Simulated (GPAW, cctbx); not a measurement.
## Bonding in Tl2S3 as X-rays see it

Question: by how much does bonding change the X-ray structure factors of Tl2S3, and what does a routine refinement make of it?

The start was made by putting kin elements into a known structure type; the compound need not exist, or be stable, in this form. All numbers below are calculated.

## 1. Relax the structure

The density hangs on the geometry, so cell and atoms are relaxed first, with the symmetry held. The cutoff is set higher than for the density because stress converges slowly with plane waves.

Settings: GPAW 26.7.0, PBE, 570 eV, 3×3×3 k-points, Fermi–Dirac width 0.05 eV, BFGS to 0.03 eV/Å.

```text
cell
1.0
     6.234000000    0.000000000    0.000000000
     0.000000000    6.234000000    0.000000000
     0.000000000    0.000000000    6.234000000
Tl S
4 6
Direct
0.750000000 0.250000000 0.750000000
0.750000000 0.750000000 0.250000000
0.250000000 0.750000000 0.750000000
0.250000000 0.250000000 0.250000000
0.000000000 0.000000000 0.500000000
0.000000000 0.500000000 0.500000000
0.500000000 0.500000000 0.000000000
0.000000000 0.500000000 0.000000000
0.500000000 0.000000000 0.500000000
0.500000000 0.000000000 0.000000000
```

```console
$ OMP_NUM_THREADS=1 mpirun -n 4 gpaw python run.py > gpaw.log
```

```text
BFGS:    0      -30.694021        1.427510
BFGS:    1      -30.779937        1.359629
BFGS:    2      -31.288533        0.889540
BFGS:    3      -31.598041        0.474514
BFGS:    4      -31.732702        0.111255
BFGS:    5      -31.742053        0.010007
cell  6.5643 6.5643 6.5643  90.00 90.00 90.00
volume 282.861 A^3, largest force 0.000 eV/A, largest stress 0.06 GPa
```

The cell moved far, while the k-mesh and basis were chosen for the start, so the final shape may be somewhat biased.

After 5 steps the volume has changed by +16.8 % and the energy by -1.048 eV; the largest stress left is 0.06 GPa. It took 66 s on 4 cores of AMD EPYC 7B13 (Zen 3) (shared host), peak memory 1.4 GiB.

Relaxed structure: Pn-3m (no. 224, origin choice 1), a = 6.5643 Å, b = 6.5643 Å, c = 6.5643 Å, α = 90.00°, β = 90.00°, γ = 90.00°.

```csv
atom,mult.,x,y,z
Tl1,4,3/4,1/4,3/4
S1,6,0,0,1/2
```

## 2. Density and charge transfer

X-rays see the whole electron density, so the PAW density is rebuilt with its core regions. Subtracting spherical free atoms from the same code cancels the cores and leaves the deformation density Δρ, the part due to bonding.

Settings: PBE, 450 eV, 3×3×3 k-points, Fermi–Dirac width 0.05 eV; primitive cell of 10 atoms.

```console
$ OMP_NUM_THREADS=1 mpirun -n 4 gpaw python run.py > gpaw.log
```

```text
|iter:   1|       0s |  -33.431570 | -0.30 |       |
|iter:   2|       1s |  -32.954380 | -1.61 | -1.14 |
|iter:   3|       2s |  -31.513137 | -1.27 | -1.20 |
...
|iter:   8|       5s |  -31.510256c| -6.37 | -3.99 |
|iter:   9|       6s |  -31.510259c| -6.96 | -4.11c|
|iter:  10|       7s |  -31.510258c| -7.93c| -4.96c|
```

```text
grid (70, 70, 70)  electrons 420.000  moved by bonding 1.832 e
deformation density beyond 0.5 A of the nuclei: max 0.073, min -0.058 e/A^3
atom        x       y       z   Voronoi charge  moment
Tl1    0.7500  0.2500  0.7500      0.311       0.00
Tl2    0.7500  0.7500  0.2500      0.311       0.00
Tl3    0.2500  0.7500  0.7500      0.311       0.00
Tl4    0.2500  0.2500  0.2500      0.311       0.00
S 5    0.0000  0.0000  0.5000     -0.207       0.00
S 6    0.0000  0.5000  0.5000     -0.207       0.00
S 7    0.5000  0.5000  0.0000     -0.207       0.00
S 8    0.0000  0.5000  0.0000     -0.207       0.00
S 9    0.5000  0.0000  0.5000     -0.207       0.00
S 10   0.5000  0.0000  0.0000     -0.207       0.00
mean inner potential of superposed free atoms 13.773 V
total magnetic moment 0.000 muB
```

Deformation density in a plane through the shortest contact of the Tl atom at the origin, in 0.01 e/Å³ (clipped at ±99); x from -1.6 to 4.4 Å, y from 2.4 down to -2.4 Å:

```text
 -1  -1   0   0   0  -1   .   .   4   5   2  -4   2   .   .   0
 -1  -1   0   0   2   5   5   2   2   2   1  -2  -5   1  -1  -5
 -1  -1  -1   0   3   6   5   3   1   1   1   1   0  -2  -3  -3
  0  -1  -2  -2  -1   2   2   1   1   1   1   4   5   3   0  -1
  1  -1  -4  -5  -3  -4  -2   0   1   1   2   5   6   4   1   0
  4   0  -5   2   .   4  -5   0   4   4   1   .   1   1   1   0
  5   1  -2   .   .   .  -3   1   6   6   .   .   .  -1   0   0
  4   0  -5   4   .   2  -5   0   4   4  -1   .   0   1   0   0
  1   0  -2  -4  -3  -5  -3   0   1   1   0   0   1   1   0   0
  1   1   2   2  -1  -2  -2  -1   0   0   0   0   1   1   0   0
  1   3   6   5   2   0  -1  -1  -1   0   0   0   0   0   1   1
  2   2   5   5   2   0   0  -1  -1  -1  -1   0   0   0   1   1
  4   .   .   0   0   0   0  -1  -1  -1  -1  -1   0   0   0   .
```

Atoms in or within 0.15 Å of the plane: Tl (0.0, 0.0), S (2.8, 0.0) Å. Dots mark points within about 0.45 Å of a nucleus; large values next to them are atomic features.

S gains most (-0.21 e) and Tl loses most (+0.31 e), as electronegativity suggests. Such charges fall far short of formal ones, since overlapping free atoms already put density on their neighbours. Along the shortest contact from the Tl atom at the map's origin, Tl–S at 2.84 Å, Δρ is +0.04 e/Å³ at the midpoint; the highest value on the line, +0.07, lies at the edge of the range, 0.5 Å from Tl, and is an atomic rather than a bond feature: little piles up between the atoms. At the midpoints of other shortest contacts it is 0.00 (S–S, 3.28 Å) e/Å³. Point values carry grid noise of about 0.01 e/Å³. The run needed 10 iterations, 17 s.

## 3. Structure factors

The Fourier components of Δρ, added to those of the free atoms, give the static X-ray structure factors; the Mott–Bethe relation turns them into the Fourier components V of the potential that fast electrons feel.

```text
static structure factors of the conventional cell: F in electrons, V (Mott-Bethe) in volts
   h  k  l      d  |F| table  |F| free   |F| DFT   change   |V| free  |V| DFT  change %
   0  1  1  4.6417    27.874    27.877    28.386    0.509     1.439    1.262    -12.3
   1  1  1  3.7899   297.409   297.313   297.122   -0.191     6.211    6.256      0.7
   0  2  0  3.2822   215.836   215.677   214.708   -0.969     2.151    2.320      7.9
   1  2  1  2.6799    22.958    22.995    23.142    0.146     1.048    1.031     -1.6
   0  2  2  2.3208   334.574   334.575   334.592    0.017     7.456    7.455     -0.0
   1  2  2  2.1881     0.000     0.000     0.169    0.169     0.000    0.013        -
   0  3  1  2.0758    20.241    20.281    20.136   -0.145     0.818    0.828      1.2
   1  3  1  1.9792   258.397   258.261   258.143   -0.118     4.173    4.180      0.2
   2  2  2  1.8950   196.950   196.704   197.095    0.391     1.821    1.798     -1.2
   1  3  2  1.7544    18.556    18.588    18.505   -0.083     0.669    0.673      0.6
   0  4  0  1.6411   296.286   296.225   295.975   -0.249     5.402    5.413      0.2
   2  3  2  1.5921     0.000     0.000     0.192    0.192     0.000    0.008        -
   1  4  1  1.5472    17.415    17.434    17.304   -0.130     0.565    0.570      0.9
   0  3  3  1.5472    17.415    17.434    17.403   -0.031     0.565    0.566      0.2
```

The largest X-ray change among the ordinary reflections is -0.97 e on 020, 0.4 % of |F|. For electrons V goes as (Z − F)/g², so a change of F counts against Z − F, which is small at low angle and wherever the atoms' terms cancel: |V| of 011 moves by -12.3 % (1.44 to 1.26 V) against +1.8 % in |F|. 122 and 232 vanish for spherical atoms and reach 0.17 and 0.19 e through aspherical density alone. The tabulated Hartree–Fock atoms differ from the free DFT atoms by up to 0.25 e, so the choice of reference atom matters too.

## 4. What a spherical-atom refinement makes of it

Routine crystallography fits spherical atoms. To see the bias, intensities are simulated from tabulated atoms plus the DFT change ΔF, so that bonding alone can misfit (12082 reflections of the full sphere, merged to the counts below, to 0.45 Å, 0.5 % proportional noise plus counting noise, assumed isotropic U as listed, Δρ smeared by the mean U) and refined with cctbx over different ranges.

```csv
range,data,R1,GooF,U Tl1 (true 0.0034),U S1 (true 0.0062),largest shift (Å),"Δρ max, min (e/Å³)"
all data,338,0.0019,0.98,0.0034,0.0062,0.0000,"0.17, -0.17"
"low resolution, d > 0.84",62,0.0018,1.19,0.0035,0.0062,0.0000,"0.12, -0.06"
"high order, d < 0.75",254,0.0020,0.93,0.0034,0.0062,0.0000,"0.13, -0.15"
"occupancies free, d > 0.7",99,0.0016,1.05,0.0034,0.0062,0.0000,"0.13, -0.07"
```

With all data GooF is 0.98, so at this noise the bonding hardly shows; the top residual peak, near noise level, lies 0.77 Å from S and 2.10 Å from Tl. No U is off by more than 3 s.u. at low resolution. Symmetry fixes every coordinate, so the shifts are zero by construction. With Tl1 held at 1 and the scale free, the other occupancies refine to S1 1.000(0.002), within three s.u. of full. Reflections that vanish for spherical atoms get no phase and drop out of the difference map, which therefore understates the bond peaks.

## 5. Answer

Bonding moves 1.83 e in the primitive cell of Tl2S3 and changes the ordinary structure factors of the conventional cell in the table above by at most 0.97 e (020, 0.4 %), and among reflections above 2 % of the strongest by up to 1.8 % (011); it gives 122, zero for spherical atoms, 0.17 e. The shortest bond, Tl–S, has Δρ = +0.04 e/Å³ at its midpoint. With all data GooF is 0.98, so at this noise the bonding hardly shows. Limits: static density, frozen cores, no spin–orbit coupling.

[Outputs are excerpts: Python notices, other lines and further rows are left out; steps that failed or that the build refused (PBEsol, TPSS) are not shown.]

[Logs are printed without paths, hosts, clocks, repeated set-up lines and the standing remarks that a program may print on its own settings, such as how far it seeks lower states.]
